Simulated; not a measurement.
### Li2PdSeO (built on the sites of a database entry of Li2PdO2): from the cell to its phonons

It takes space group Imm2 (No. 44, orthorhombic). The conventional cell has a = 3.203 Å, b = 3.963 Å, c = 11.629 Å, α = 90.00°, β = 90.00°, γ = 90.00°. Nearest to Li lie 2 O at 2.00 Å. Li has 2 O at 1.97 Å and 2 Se at 2.47 Å nearest. Nearest to Pd lie 2 O at 2.18 Å and 2 Se at 2.35 Å. Nearest to Se lie 2 Pd at 2.35 Å and 2 Li at 2.47 Å. O has 4 Li at 1.97 to 2.00 Å and 2 Pd at 2.18 Å nearest. Farther neighbours and most contacts between anions are not listed.

```xyz
5
Lattice="-1.6014 1.9814 5.8145 1.6014 -1.9814 5.8145 1.6014 1.9814 -5.8145" Properties=species:S:1:pos:R:3 pbc="T T T"
Li    0.0000    0.0000    4.1767
Li    0.0000    0.0000    8.5545
Pd    0.0000    0.0000   -0.4476
Se    1.6014    0.0000    1.2727
O     0.0000    1.9814    3.8874
```

```
method                                                  : DFT PBEsol, scalar-relativistic, plane waves, norm-conserving pseudopotentials
program                                                 : unnamed code
settings of one run                                     : cutoff 1170.09 eV, 12×12×12 k-mesh, Gaussian occupations, smearing width 0.01 eV
cost                                                    : 4 runs, 27 min in all on 8 threads of Intel Xeon Platinum 8259CL at 2.50GHz (Skylake/Cascade Lake), shared host (the runs of this entry)
notes                                                   : The structure was built from a prototype and need not be the compound’s stable phase. The starting cell was built on a prototype and not taken from a measurement, so the phase need not exist. These are harmonic frequencies at zero temperature: anharmonic shifts, linewidths and thermal expansion are left out.
space group after relaxation (within 0.01 Å)            : Imm2
volume per atom                                         : 14.8 Å³
gap on the k-mesh                                       : 0.0879 eV
highest optical mode at the zone centre (no LO-TO term) : 460 cm⁻¹
lowest optical zone-centre mode                         : 68.2 cm⁻¹
imaginary modes at Γ (the only wavevector solved)       : none
```

The structure is stable against zone-centre distortions, since no mode there is imaginary; other wavevectors were not solved, so zone-boundary instabilities are untested. Without the field, the optical modes at Γ span 68 to 460 cm⁻¹.

[Logs are printed without paths, hosts, clocks, repeated set-up lines and the standing remarks that a program may print on its own settings, such as how far it seeks lower states.]

[Hosts, paths, dates, database ids (printed as entryN), source tags and the programs' standing remarks are cut or masked in the printed files.]
